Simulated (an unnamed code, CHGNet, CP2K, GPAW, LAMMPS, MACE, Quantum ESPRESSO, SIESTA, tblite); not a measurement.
# GPAW on glassy 85GeO2-15Li2O (mol %) (78 atoms): settings against a plane-wave reference, part 2 of 2

Wanted: GPAW inputs and outputs for glassy 85GeO2-15Li2O (mol %) (78 atoms), checked against a plane-wave reference.

Program: GPAW 26.7.0; the method stands at each step. Banners, paths, timers and routine set-up lines are dropped from the logs unmarked, and long logs keep their key lines alone; longer cuts are marked.

So far. Step 3 (PBE, LCAO sz(dzp), h 0.18 Å): Against the first run (39 %), the force difference from the reference is 48 % (26 SCF steps against 10), with 288 basis functions against 950: the smaller basis costs accuracy. Step 4 (PBE, LCAO dzp, h 0.22 Å): Against the first run (39 %), the force difference from the reference is 40 %: the change moves forces by 105 meV/Å r.m.s., so most of the difference comes from elsewhere.

### 5. Another try, on a changed input

Level of this step: Kohn-Sham DFT, PBE, PAW, atomic orbitals (dzp) (GPAW).

File run.py:

```python
import numpy as np
from ase.io import read
from gpaw import GPAW, FermiDirac

atoms = read("structure.xyz")
atoms.calc = GPAW(
    mode="lcao",
    basis="dzp",
    h=0.45,
    xc="PBE",
    kpts={"size": (1, 1, 1), "gamma": True},
    occupations=FermiDirac(0.05),
    maxiter=60,
    symmetry={"point_group": False},
    txt="gpaw.txt",
)
energy = atoms.get_potential_energy(force_consistent=True)
forces = atoms.get_forces()
print(f"energy {energy:.6f} eV")
print("forces (eV/A)")
for i, (a, f) in enumerate(zip(atoms, forces)):
    print(f"{i:4d} {a.symbol:2s} {f[0]:10.5f} {f[1]:10.5f} {f[2]:10.5f}")
print(f"Fermi level {atoms.calc.get_fermi_level():.4f} eV")
for k in range(len(atoms.calc.get_ibz_k_points())):
    for s in range(atoms.calc.get_number_of_spins()):
        e = atoms.calc.get_eigenvalues(kpt=k, spin=s)
        n = np.searchsorted(e, atoms.calc.get_fermi_level())
        print(f"k {k} spin {s} levels about the Fermi level:", np.round(e[max(n - 6, 0):n], 4).tolist(), "|", np.round(e[n:n + 6], 4).tolist())
```

File structure.xyz:

```xyz
78
Lattice="10.31597 0.00000 0.00000 0.00000 10.31597 0.00000 0.00000 0.00000 10.31597" Properties=species:S:1:pos:R:3 pbc="T T T"
[... 78 atom lines left out: the same atoms as in the first run ...]
```

Launch:

```sh
> OMP_NUM_THREADS=1 python run.py > output.txt
```

Log:

```text
energy -220.867692 eV
forces (eV/A)
   0 Ge    0.89385    3.98238    1.32159
   1 Ge    0.88206   -2.51433    3.69159
   2 Ge    3.54261    0.90993   -1.20245
   3 Ge    1.90211   -3.02444   -1.78405
   4 Ge    3.25467    2.37810    0.00823
   5 Ge    3.69141    2.43477   -2.20310
   6 Ge   -0.39576   -0.72760    2.86081
   7 Ge    0.20778   -2.13833    2.90440
   8 Ge   -1.67388   -2.69143    2.50118
   9 Ge    1.31679    0.49934   -3.57706
  10 Ge    0.46754   -0.85843   -3.29490
  11 Ge   -3.46880   -2.47360   -1.36603
[...]
73 O   -12.44523   29.27485  -77.33752
  74 O    38.84361  -71.81414  -21.51575
  75 O   -15.97739  -20.75235  -59.71532
  76 O    27.34313   18.27960   -6.79088
  77 O   -93.77703 -157.11618   77.43796
Fermi level 4.2106 eV
k 0 spin 0 levels about the Fermi level: [3.253, 3.568, 3.7139, 3.8337, 3.9271, 4.0645] | [4.3526, 5.368, 5.9641, 6.4028, 6.5664, 6.7071]
```

gpaw.txt:

```text
Input parameters:
  mode=LCAO(),
  basis={'default': 'dzp'},
  h=0.45,
  kpts=MonkhorstPack(size=(1, 1, 1), gamma=True),
  maxiter=60,
  occupations=Occupations(name='fermi-dirac', width=0.05, fixmagmom=False),
  symmetry=Symmetry(point_group=False),
  xc=XC(name='PBE')
Unit cell  # Å
[... lines left out ...]
  Fermi-Dirac:
[... lines left out ...]
convergence criteria:
- Maximum [total energy] change in last 3 cyles: 0.0005 eV / valence electron
[... lines left out ...]
Converged in 14 steps
[... lines left out ...]
  Free energy:    -220.867692
[... lines left out ...]
Fermi level: 4.211
[... lines left out ...]
|          0 |       -19.754 |     2.000 |
|        ... |               |           |
|        184 |         2.797 |     2.000 |
|        185 |         3.149 |     2.000 |
[...]
|        199 |         6.930 |     0.000 |
|        ... |               |           |
|        234 |        10.570 |     0.000 |
Gap: 0.288 eV
Transition (v -> c):
  (s=0, k=0, n=191, [0.00, 0.00, 0.00]) -> (s=0, k=0, n=192, [0.00, 0.00, 0.00])
No difference between direct/indirect transitions
```

The run converged, but to an unphysical state with enormous forces. The fault in the input: a grid far too coarse (grid spacing 0.45 Å).

Against the reference:

- r.m.s. difference of force components: 49280 meV/Å
- longest difference of force vectors: 196000 meV/Å
- force difference over r.m.s. force: 4175 %
- slope of forces against the reference's: 3.362
- correlation of force components: 0.08069
- energy less the same-level run's: 2678 meV/atom
- r.m.s. force difference from the same-level run: 49240 meV/Å

### 6. Side by side

Differences are against the plane-wave reference, forces as r.m.s. over components; share is that over the reference's r.m.s. force, slope the least-squares factor from reference forces to these. Total energies of different programs have different zeros and aren't compared.

| run | Δ force, r.m.s. (meV/Å) | share (%) | slope | Δ gap (eV) | cores |
| --- | --- | --- | --- | --- | --- |
| reference | - | - | - | - | 8 |
| GPAW PBE, LCAO dzp, h 0.18 Å | 461 | 39.0 | 1.314 | -0.222 | 1 |
| GPAW PBE, LCAO sz(dzp), h 0.18 Å (coarse) | 565 | 47.9 | 1.287 | -0.79 | 1 |
| GPAW PBE, LCAO dzp, h 0.22 Å (coarse) | 476 | 40.3 | 1.317 | -0.224 | 1 |

Rows marked coarse were listed beforehand as settings not expected to be converged; some can still land near the reference.

Within one program, basis, potentials and functional, energies share a zero. Each run against its twin at the usual cutoff or grid and solver:

| run | twin | Δ energy (meV/atom) | Δ force, r.m.s. (meV/Å) |
| --- | --- | --- | --- |
| GPAW PBE, LCAO dzp, h 0.22 Å | LCAO dzp, h 0.18 Å | 114 | 105 |

### 7. Summary of results

```
nearest in forces : GPAW PBE, LCAO dzp, h 0.18 Å, 39 %
```

**Reading.** The PBE run in local orbitals, coarse settings apart, differs by 39 % (GPAW PBE, LCAO dzp, h 0.18 Å); basis, grid and potentials can all enter. Runs with settings chosen to be coarse differ by 40 % (GPAW PBE, LCAO dzp, h 0.22 Å) to 48 % (GPAW PBE, LCAO sz(dzp), h 0.18 Å), their programs' other errors included. GPAW PBE, LCAO dzp, h 0.22 Å stiffens the forces by a factor of 1.32 while following their directions (correlation 0.983); the slopes of the 3 GPAW runs lie between 1.29 and 1.32. At the same functional, gaps differ from the reference's 1.04 eV by between -0.79 and -0.22 eV. The potentials hold different valence shells: 620 electrons in the reference, 384 in GPAW; this bears on differences. GPAW's setups keep the filled d shell of Ge in the core. The quench rate of 10 K/ps is many orders above laboratory rates, so the cell is likely richer in defects and strain than a real sample. The network of bonds at the start is that of the classical potential that made the cell, and needn't be the one that DFT or experiment would give. The electronic-structure runs sample only Γ, in a cell whose shortest periodic width is 10 Å.

[Also dropped from logs without a mark: logging warnings of Python, and SIESTA's first energy breakdown and zero terms.]

[Logs are printed without paths, hosts, clocks, repeated set-up lines and the standing remarks that a program may print on its own settings, such as how far it seeks lower states.]

[Hosts, paths, dates, database ids (printed as entryN), source tags and the programs' standing remarks are cut or masked in the printed files.]

[This study's Quantum ESPRESSO runs used version 7.5.]
